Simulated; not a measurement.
# TiC/GaN/TaC: conductance against the thickness of the layer

Wanted: T(E), the conductance and its decay constant for TiC/GaN/TaC. The lower electrode is TiC rock salt(111), the upper one TaC rock salt(111); the barrier is GaN wurtzite(0001) (whole bilayers). In the first transport cell, after relaxation, the nearest pair of electrode and barrier is C–N at 3.14 Å, at a slant, too long for a bond, at the lower face and C–Ga at 2.52 Å, at a slant, at the upper one. A gap without bonds adds to the barrier. All share a net of side 3.062 Å, which strains the lower electrode by +0.0 %, the upper one by -3.3 % and the barrier by -4.9 %, against typed lattice constants near PBE's. The first steps treat the bulk electrodes alone.

Program: an electronic-structure code. Level of theory: PBE DFT, plane waves, PAW files, in the first sound run; inputs show where later runs differ. Results are calculated unless marked as measured.

**1. Starting point**

It takes space group Fm-3m (No. 225, cubic). The conventional cell has a = 4.330 Å, b = 4.330 Å, c = 4.330 Å, α = 90.00°, β = 90.00°, γ = 90.00°. Ti has 6 C at 2.17 Å nearest. Nearest to C lie 6 Ti at 2.17 Å. Farther neighbours are not listed.

**2. Layer spacing of the electrode, electrode TiC rock salt(111)**

The electrode is held to the junction's net and relaxed along the normal; its spacing is used for the ideal lead layers.

The input, input.yaml:

```yaml
crystal:
  lattice:
    - [3.062, 0.0, 0.0]
    - [-1.531, 2.6517697864, 0.0]
    - [0.0, 0.0, 7.4993896798]
  atoms:
    - { symbol: Ti, position: [0.0, 0.0, 0.0] }
    - { symbol: C, position: [0.3333333333, 0.6666666667, 0.1666666667] }
    - { symbol: Ti, position: [0.6666666667, 0.3333333333, 0.3333333333] }
    - { symbol: C, position: [0.0, 0.0, 0.5] }
    - { symbol: Ti, position: [0.3333333333, 0.6666666667, 0.6666666667] }
    - { symbol: C, position: [0.6666666667, 0.3333333333, 0.8333333333] }
kpoints:
  mp_grid: { grid: [12, 12, 4] }
scf:
  occupations: { method: fermi_dirac, width: 0.1 }
  max_iter: 150
hamiltonian:
  xc: pbe
relax:
  f_tol: 0.01
  max_steps: 40
  cell: { fix: [a, b, angles] }
```

Started as:

```
> dft run input.yaml --threads 4 --pin off --max-ram 12288MiB --backend cpu --events-out ev --progress --plain --runs-dir out
```

Numbers of over 12 decimals in the logs are rounded to 6 here.

Output:

```text
Engine: dft, aarch64-unknown-linux-gnu
Pseudopotentials: kind: paw
Pseudopotential: Ti, paw, valence charge 12, recommended cutoff 420 eV (normal), Ti.paw
Pseudopotential: C, paw, valence charge 4, recommended cutoff 420 eV (normal), C.paw
Functional definition: PBE
  parameter kappa = 0.804
  parameter beta = 0.066725
  exchange = pbe_x(kappa = kappa, mu = beta*pi^2/3)
  correlation = pbe_c(beta = beta)
Crystal: 6 atoms, lattice volume = 60.893 Å³
Basis set: ecut = 420 eV, 1213 PW (Γ), exchange–correlation on 48×48×108 points (8 copies of the dense FFT grid, shifted against one another)
Bands: 30, of which v1, the nominal top of the filled ones, is band 24 counted from 1 (23 counted from 0)
Symmetry: 36 space group operations
Space group: R-3m (ITA 166), of the structure as read, at distance tolerance 3.9e-5 Å
k-points: 69 of 576
Non-local potential: Ti, projectors of the file, l = 0: 3, l = 1: 2, l = 2: 3, l = 3: 1
Non-local potential: C, projectors of the file, l = 0: 2, l = 1: 2, l = 2: 1
PAW form: soft (Blöchl's): semilocal exchange-correlation on the pseudo side does not see the compensation charge
PAW one-centre angular grid: Ti, 590 points (default); XC on 64 Gauss nodes
PAW one-centre angular grid: C, 110 points (default); XC on 64 Gauss nodes
Initial density: superposition of atomic densities (neutral atoms: chi_scale 0, normalization atom), corrected by the library's trained network
Initial wavefunctions: pseudopotential atomic-orbital guess
Functional: x = pbe(κ = 0.804, μ = 0.219515), c = pbe(β = 0.066725)
SCF iter   1: F=—  HF=-8256.832055 eV  |F-HF|=—  |Δ(HF+E_count)|=         —  Δρ=3.69e-3  dr2=5.80e-3  ethr=1.77e-3  ⟨swp⟩=4.0  Hψ=7763  notcnv=0
preconditioner: auto → Kerker (q_TF=auto, 2.622 Å⁻¹)  [metal: Δε(μ)=0.066 eV  Ē_g=6.767 eV  σ=0.100 eV  W_gap=0.16  n_scr=24 (ndim 8)  ℏωp=23.3 eV  f_vac=0.000  D(μ)=0.86/eV (n_scr^D=2)]
SCF iter   2: F=—  HF=-8256.830900 eV  |F-HF|=—  |Δ(HF+E_count)|=   1.16e-3  Δρ=1.75e-3  dr2=8.55e-4  ethr=1.21e-5  ⟨swp⟩=2.2  Hψ=3172  notcnv=0
SCF iter   3: F=—  HF=-8256.830935 eV  |F-HF|=—  |Δ(HF+E_count)|=   3.49e-5  Δρ=9.80e-4  dr2=2.86e-4  ethr=1.78e-6  ⟨swp⟩=2.2  Hψ=2541  notcnv=0
SCF iter   4: F=—  HF=-8256.830943 eV  |F-HF|=—  |Δ(HF+E_count)|=   7.75e-6  Δρ=1.25e-4  dr2=7.42e-6  ethr=5.96e-7  ⟨swp⟩=2.3  Hψ=2593  notcnv=0
SCF iter   5: F=—  HF=-8256.830860 eV  |F-HF|=—  |Δ(HF+E_count)|=   8.28e-5  Δρ=2.35e-5  dr2=1.98e-7  ethr=1.54e-8  ⟨swp⟩=2.0  Hψ=2894  notcnv=0
SCF iter   6: F=-8256.830860 eV  HF=-8256.830860 eV  |F-HF|=9.99e-10  |Δ(HF+E_count)|=  5.75e-10  Δρ=7.30e-6  dr2=2.16e-8  ethr=2.08e-10  ⟨swp⟩=4.0  Hψ=6105  notcnv=0
SCF 1 converged in 6 iterations: F = -8256.830860 eV  dr2 = 2.16e-8
  greatest PAW one-centre occupation: 0.999 electrons in one spin orbital (limit 2), on the Ti atom at site 4 (counted from 0), in its partial waves of l = 0
relax step   1: F+E_penalty+E_count = -8256.83085981 eV  Δ(F+E_penalty+E_count) = +0.000e0 eV  max|allowed force component| = 4.953e-26 eV/Å  Δτ_max = 0.0000 Å  P = +0.525 GPa  Ω = 60.893 Å³  fix = [a, b, alpha, beta, gamma]  reactions: a +0.508, b +0.508 GPa  (6 SCF iters, dr2 threshold 1.00e-7 eV, accepted)
Crystal: 6 atoms, lattice volume = 60.982 Å³
Initial density: handed on by an earlier stage of this run
Initial wavefunctions: those handed on with the density
iter 1 solved again at ethr=2.33e-7 eV; its pass at ethr=3.10e-3 eV (dr2=1.12e-4 eV) is discarded
SCF iter   1: F=—  HF=-8256.830909 eV  |F-HF|=—  |Δ(HF+E_count)|=         —  Δρ=3.70e-4  dr2=1.02e-4  ethr=2.33e-7  ⟨swp⟩=2.0  Hψ=10238  notcnv=0
preconditioner: auto → Kerker (q_TF=auto, 2.622 Å⁻¹)  [metal: Δε(μ)=0.059 eV  Ē_g=6.778 eV  σ=0.100 eV  W_gap=0.15  n_scr=24 (ndim 8)  ℏωp=23.3 eV  f_vac=0.000  D(μ)=0.85/eV (n_scr^D=2)]
SCF iter   2: F=—  HF=-8256.830823 eV  |F-HF|=—  |Δ(HF+E_count)|=   8.62e-5  Δρ=1.25e-4  dr2=6.32e-6  ethr=2.12e-7  ⟨swp⟩=2.0  Hψ=2903  notcnv=0
SCF iter   3: F=—  HF=-8256.830822 eV  |F-HF|=—  |Δ(HF+E_count)|=   8.08e-7  Δρ=6.08e-5  dr2=1.51e-6  ethr=1.25e-9  ⟨swp⟩=4.1  Hψ=6454  notcnv=0
SCF iter   4: F=-8256.830822 eV  HF=-8256.830822 eV  |F-HF|=3.10e-8  |Δ(HF+E_count)|=   1.62e-7  Δρ=1.38e-5  dr2=8.70e-8  ethr=1.25e-9  ⟨swp⟩=4.0  Hψ=6147  notcnv=0
SCF 2 converged in 4 iterations: F = -8256.830822 eV  dr2 = 8.70e-8
relax step   2: F+E_penalty+E_count = -8256.83082230 eV  Δ(F+E_penalty+E_count) = +3.750e-5 eV  max|allowed force component| = 1.735e-26 eV/Å  Δτ_max = 0.0000 Å  P = +0.152 GPa  Ω = 60.982 Å³  energy of the carried Pulay correction = -1.518e-4 eV  fix = [a, b, alpha, beta, gamma]  reactions: a +0.302, b +0.302 GPa  (4 SCF iters, dr2 threshold 6.00e-7 eV, accepted)
Crystal: 6 atoms, lattice volume = 60.964 Å³
iter 1 solved again at ethr=1.01e-8 eV; its pass at ethr=3.10e-3 eV (dr2=4.84e-6 eV) is discarded
SCF iter   1: F=—  HF=-8256.830932 eV  |F-HF|=—  |Δ(HF+E_count)|=         —  Δρ=7.69e-5  dr2=4.43e-6  ethr=1.01e-8  ⟨swp⟩=2.0  Hψ=10230  notcnv=0
preconditioner: auto → Kerker (q_TF=auto, 2.622 Å⁻¹)  [metal: Δε(μ)=0.056 eV  Ē_g=6.783 eV  σ=0.100 eV  W_gap=0.14  n_scr=24 (ndim 8)  ℏωp=23.3 eV  f_vac=0.000  D(μ)=0.84/eV (n_scr^D=2)]
SCF iter   2: F=—  HF=-8256.830863 eV  |F-HF|=—  |Δ(HF+E_count)|=   6.90e-5  Δρ=2.17e-5  dr2=1.93e-7  ethr=9.22e-9  ⟨swp⟩=2.0  Hψ=2905  notcnv=0
SCF iter   3: F=-8256.830863 eV  HF=-8256.830863 eV  |F-HF|=5.09e-9  |Δ(HF+E_count)|=   2.71e-8  Δρ=8.98e-6  dr2=2.54e-8  ethr=1.15e-10  ⟨swp⟩=4.1  Hψ=6222  notcnv=0
SCF 3 converged in 3 iterations: F = -8256.830863 eV  dr2 = 2.54e-8
relax step   3: F+E_penalty+E_count = -8256.83086300 eV  Δ(F+E_penalty+E_count) = -4.069e-5 eV  max|allowed force component| = 1.009e-26 eV/Å  Δτ_max = 0.0000 Å  P = +0.230 GPa  Ω = 60.964 Å³  energy of the carried Pulay correction = -1.199e-4 eV  fix = [a, b, alpha, beta, gamma]  reactions: a +0.345, b +0.345 GPa  (3 SCF iters, dr2 threshold 5.53e-8 eV, accepted)
Initial wavefunctions: pseudopotential atomic-orbital guess (no wavefunctions were taken with the density)
iter 1 solved again at ethr=3.11e-8 eV; its pass at ethr=3.10e-3 eV (dr2=1.49e-5 eV) is discarded
SCF iter   1: F=—  HF=-8256.831073 eV  |F-HF|=—  |Δ(HF+E_count)|=         —  Δρ=1.24e-5  dr2=3.64e-8  ethr=3.11e-8  ⟨swp⟩=3.2  Hψ=12256  notcnv=0
preconditioner: auto → Kerker (q_TF=auto, 2.622 Å⁻¹)  [metal: Δε(μ)=0.056 eV  Ē_g=6.782 eV  σ=0.100 eV  W_gap=0.14  n_scr=24 (ndim 8)  ℏωp=23.3 eV  f_vac=0.000  D(μ)=0.85/eV (n_scr^D=2)]
SCF iter   2: F=—  HF=-8256.831004 eV  |F-HF|=—  |Δ(HF+E_count)|=   6.86e-5  Δρ=6.66e-6  dr2=9.78e-9  ethr=7.58e-11  ⟨swp⟩=2.4  Hψ=3477  notcnv=0
SCF iter   3: F=—  HF=-8256.831004 eV  |F-HF|=—  |Δ(HF+E_count)|=   5.22e-9  Δρ=2.28e-6  dr2=3.35e-9  ethr=2.04e-11  ⟨swp⟩=2.0  Hψ=3483  notcnv=0
SCF iter   4: F=—  HF=-8256.831004 eV  |F-HF|=—  |Δ(HF+E_count)|=  6.17e-10  Δρ=4.35e-7  dr2=6.05e-11  ethr=6.98e-12  ⟨swp⟩=2.0  Hψ=2835  notcnv=0
SCF iter   5: F=-8256.831004 eV  HF=-8256.831004 eV  |F-HF|=0.00e0  |Δ(HF+E_count)|=  1.64e-11  Δρ=9.75e-8  dr2=5.77e-12  ethr=1.00e-12  ⟨swp⟩=4.0  Hψ=6079  notcnv=0
SCF 4 converged in 5 iterations: F = -8256.831004 eV  dr2 = 5.77e-12
relax step   4: F+E_penalty+E_count = -8256.83100449 eV  Δ(F+E_penalty+E_count) = -1.415e-4 eV  max|allowed force component| = 2.467e-27 eV/Å  Δτ_max = 0.0000 Å  P = +0.232 GPa  Ω = 60.964 Å³  fix = [a, b, alpha, beta, gamma]  reactions: a +0.346, b +0.346 GPa  stress off target by 4.31e-3 GPa on what of the cell is left free  SCF on the basis re-selected at this cell (its energy is not comparable with the rows above)  (5 SCF iters)
basis re-selected at this cell: Δ(F+E_penalty+E_count) = -1.415e-4 eV, ΔP = +0.003 GPa vs the last step (what re-selecting the basis moved, of the pressure what is left beyond the Pulay correction that the steps carried, after the strain that the cell walked since its last selection, with what the two solves' SCF thresholds leave and, on support functions, any second-order correction that the steps lacked; it is no m [...]
SCF converged after 5 iterations
Free energy (F): -8256.831004 eV
Harris-Foulkes:  -8256.831004 eV  (|F-HF|=0.00e0)
Internal energy: -8256.801707 eV  (E = F + TS)
E sigma→0 (E₀):  -8256.816356 eV
Entropy (-TS):   -0.029297 eV (-4.883 meV/atom)
Fermi energy:    14.701900 eV
--- Per-component energies (eV) ---
  E_band       = -332.972387
  E_kinetic    = 1086.965403
  E_local      = -2326.647321  (includes V_loc(G=0)·N_el)
  E_nonlocal   = 95.876219
  E_hartree    = 944.391367
  E_xc         = -442.252246
  E_vxc        = -552.292131  (∫ρ·V_xc dr)
  E_paw        = -3435.707672  (= ΣΔE_a)
  E_vpaw       = -525.657776  (= ΣTr[D̂ρ^β])
  E_aug_tail   = 0.000452  (compensation charges beyond the density's cutoff)
  E_ewald      = -4179.427908
  E_smearing   = -0.029297  (= −TS)
  E_closure    = -0.000000  (closes the sum)
  Σ components = -8256.831004   (vs F -8256.831004, Δ=0.00e0)
--- Forces (eV/Å), atoms counted from 1 ---
  atom   1  Ti     0.00000000     0.00000000     0.00000000
  atom   2  C      0.00000000     0.00000000     0.00000000
  atom   3  Ti     0.00000000     0.00000000     0.00000000
  atom   4  C      0.00000000     0.00000000     0.00000000
  atom   5  Ti     0.00000000     0.00000000     0.00000000
  atom   6  C     -0.00000000    -0.00000000    -0.00000000
  max |Σ_I F_I| component: 3.14e-27 eV/Å
--- Stress (GPa, compression-positive) ---
        0.346089       0.000000      -0.000000
       -0.000000       0.346089       0.000000
       -0.000000       0.000000       0.004314
  P = ⅓ Tr σ = 0.2322 GPa (2.322 kbar)
--- Relaxed structure (3 steps of the walk, 3 accepted, 1 SCFs on fresh bases) ---
  F+E_penalty+E_count = -8256.83100449 eV   max|allowed force component| = 2.467e-27 eV/Å   (the final SCF, on the basis selected at the relaxed cell)
  cell:  # Å, volume = 60.9636 Å³
    - [3.062000, 0, 0]
    - [-1.531000, 2.651770, 0]
    - [0, 0, 7.508098]
  atoms:
    - { symbol: Ti, position: [0, 0, 0] }
    - { symbol: C, position: [0.333333, 0.666667, 0.166667] }
    - { symbol: Ti, position: [0.666667, 0.333333, 0.333333] }
    - { symbol: C, position: [0, 0, 0.500000] }
    - { symbol: Ti, position: [0.333333, 0.666667, 0.666667] }
    - { symbol: C, position: [0.666667, 0.333333, 0.833333] }
```

Wall time 6.2 s (4 threads of Arm Neoverse V1, shared host); peak memory 0.44 GiB; 23 s of CPU time.

The steps of the relaxation:

```
step  energy less that of the first step (eV)  largest force component (eV/Å)  pressure (GPa)  volume (Å³)
   1                                   0.0000                          0.0000            0.52        60.89
   2                                   0.0000                          0.0000            0.15        60.98
   3                                   0.0000                          0.0000            0.23        60.96
  4*                                  -0.0001                          0.0000            0.23        60.96
```

Relaxation steps marked * repeat the geometry before them on a plane-wave basis chosen anew for their cell, so energy and pressure can jump there.

Forces are held to the 36 operations that the run works with; a distortion that breaks them can't arise in this run.

```
     cell as run  before  after  change
           a (Å)   3.062  3.062  +0.0 %
           b (Å)   3.062  3.062  +0.0 %
           c (Å)   7.499  7.508  +0.1 %
volume (Å³/atom)   10.15  10.16  +0.1 %
```

Final coordinates:

```xyz
6
Lattice="3.0620 0.0000 0.0000 -1.5310 2.6518 0.0000 0.0000 0.0000 7.5081" Properties=species:S:1:pos:R:3 pbc="T T T"
Ti    0.0000    0.0000    0.0000
C     0.0000    1.7678    1.2513
Ti    1.5310    0.8839    2.5027
C     0.0000    0.0000    3.7540
Ti    0.0000    1.7678    5.0054
C     1.5310    0.8839    6.2567
```

Numbers from this step:

```
free energy  : -8256.8310 eV
Fermi energy : 14.70 eV
pressure     : 0.2322 GPa
```

**3. Layer spacing of the electrode, electrode TaC rock salt(111)**

System of this step: TaC. The structure is trigonal, space group R-3m (No. 166). Conventional cell: a = 3.062 Å, b = 3.062 Å, c = 7.941 Å, α = 90.00°, β = 90.00°, γ = 120.00°. Ta has 6 C at 2.21 Å nearest. C has 6 Ta at 2.21 Å nearest. Farther neighbours are not listed.

The electrode is held to the junction's net and relaxed along the normal; its spacing is used for the ideal lead layers.

input.yaml, the sections that differ from step 2:

```yaml
crystal:
  lattice:
    - [3.062, 0.0, 0.0]
    - [-1.531, 2.6517697864, 0.0]
    - [0.0, 0.0, 7.9410626358]
  atoms:
    - { symbol: Ta, position: [0.0, 0.0, 0.0] }
    - { symbol: C, position: [0.3333333333, 0.6666666667, 0.1666666667] }
    - { symbol: Ta, position: [0.6666666667, 0.3333333333, 0.3333333333] }
    - { symbol: C, position: [0.0, 0.0, 0.5] }
    - { symbol: Ta, position: [0.3333333333, 0.6666666667, 0.6666666667] }
    - { symbol: C, position: [0.6666666667, 0.3333333333, 0.8333333333] }
# kpoints, scf, hamiltonian, relax: as in step 2
```

Output:

```text
[...]
Crystal: 6 atoms, lattice volume = 64.479 Å³
Basis set: ecut = 420 eV, 1239 PW (Γ), exchange–correlation on 48×48×108 points (8 copies of the dense FFT grid, shifted against one another)
Bands: 32, of which v1, the nominal top of the filled ones, is band 26 counted from 1 (25 counted from 0)
Symmetry: 36 space group operations
[...]
k-points: 69 of 576
[...]
SCF iter   1: F=—  HF=-30552.895833 eV  |F-HF|=—  |Δ(HF+E_count)|=         —  Δρ=2.11e-3  dr2=1.65e-3  ethr=1.77e-3  ⟨swp⟩=5.3  Hψ=9033  notcnv=0
[...]
SCF iter   6: F=-30552.896029 eV  HF=-30552.896029 eV  |F-HF|=4.47e-10  |Δ(HF+E_count)|=   5.70e-9  Δρ=2.28e-6  dr2=2.24e-9  ethr=1.96e-10  ⟨swp⟩=4.0  Hψ=6968  notcnv=0
SCF 1 converged in 6 iterations: F = -30552.896029 eV  dr2 = 2.24e-9
[...]
relax step   1: F+E_penalty+E_count = -30552.89602907 eV  Δ(F+E_penalty+E_count) = +0.000e0 eV  max|allowed force component| = 7.305e-27 eV/Å  Δτ_max = 0.0000 Å  P = +15.096 GPa  Ω = 64.479 Å³  fix = [a, b, alpha, beta, gamma]  reactions: a +22.652, b +22.652 GPa  (6 SCF iters, dr2 threshold 1.00e-7 eV, accepted)
[...]
SCF iter   3: F=-30552.896029 eV  HF=-30552.896029 eV  |F-HF|=0.00e0  |Δ(HF+E_count)|=  5.46e-11  Δρ=3.49e-7  dr2=5.78e-11  ethr=1.00e-12  ⟨swp⟩=3.0  Hψ=8400  notcnv=0
SCF 2 converged in 3 iterations: F = -30552.896029 eV  dr2 = 5.78e-11
relax step   2: F+E_penalty+E_count = -30552.89602907 eV  Δ(F+E_penalty+E_count) = -4.948e-10 eV  max|allowed force component| = 1.236e-27 eV/Å  Δτ_max = 0.0000 Å  P = +15.096 GPa  Ω = 64.479 Å³  fix = [a, b, alpha, beta, gamma]  reactions: a +22.652, b +22.652 GPa  stress off target by 1.74e-2 GPa on what of the cell is left free  SCF on the basis re-selected at this cell (its energy is not comparable with the rows above)  (3 SCF iters)
[...]
SCF converged after 3 iterations
Free energy (F): -30552.896029 eV
[...]
Internal energy: -30552.835131 eV  (E = F + TS)
E sigma→0 (E₀):  -30552.865580 eV
Entropy (-TS):   -0.060898 eV (-10.150 meV/atom)
Fermi energy:    20.615838 eV
[...]
--- Stress (GPa, compression-positive) ---
       22.652221      -0.000000       0.000000
        0.000000      22.652221       0.000000
        0.000000       0.000000      -0.017407
  P = ⅓ Tr σ = 15.0957 GPa (150.957 kbar)
--- Relaxed structure (1 steps of the walk, 1 accepted, 1 SCFs on fresh bases) ---
[...]
cell:  # Å, volume = 64.4792 Å³
    - [3.062000, 0.0, 0.0]
    - [-1.531000, 2.651770, 0.0]
    - [0.0, 0.0, 7.9410626358]
  atoms:
    - { symbol: Ta, position: [0.0, 0.0, 0.0] }
    - { symbol: C, position: [0.333333, 0.666667, 0.166667] }
    - { symbol: Ta, position: [0.666667, 0.333333, 0.333333] }
    - { symbol: C, position: [0.0, 0.0, 0.500000] }
    - { symbol: Ta, position: [0.333333, 0.666667, 0.666667] }
    - { symbol: C, position: [0.666667, 0.333333, 0.833333] }
```

The job ended after 3.5 s (4 threads; peak memory 0.44 GiB).

Little changed from the start: no atom moved by 0.005 Å and no cell edge by 0.1 %.

Numbers from this step:

* free energy: -30552.8960 eV
* Fermi energy: 20.62 eV
* pressure: 15.10 GPa

(Continued in part 2 of 7.)

[Logs are printed without paths, hosts, clocks, repeated set-up lines and the standing remarks that a program may print on its own settings, such as how far it seeks lower states.]

[Hosts, paths, dates, database ids (printed as entryN), source tags and the programs' standing remarks are cut or masked in the printed files.]
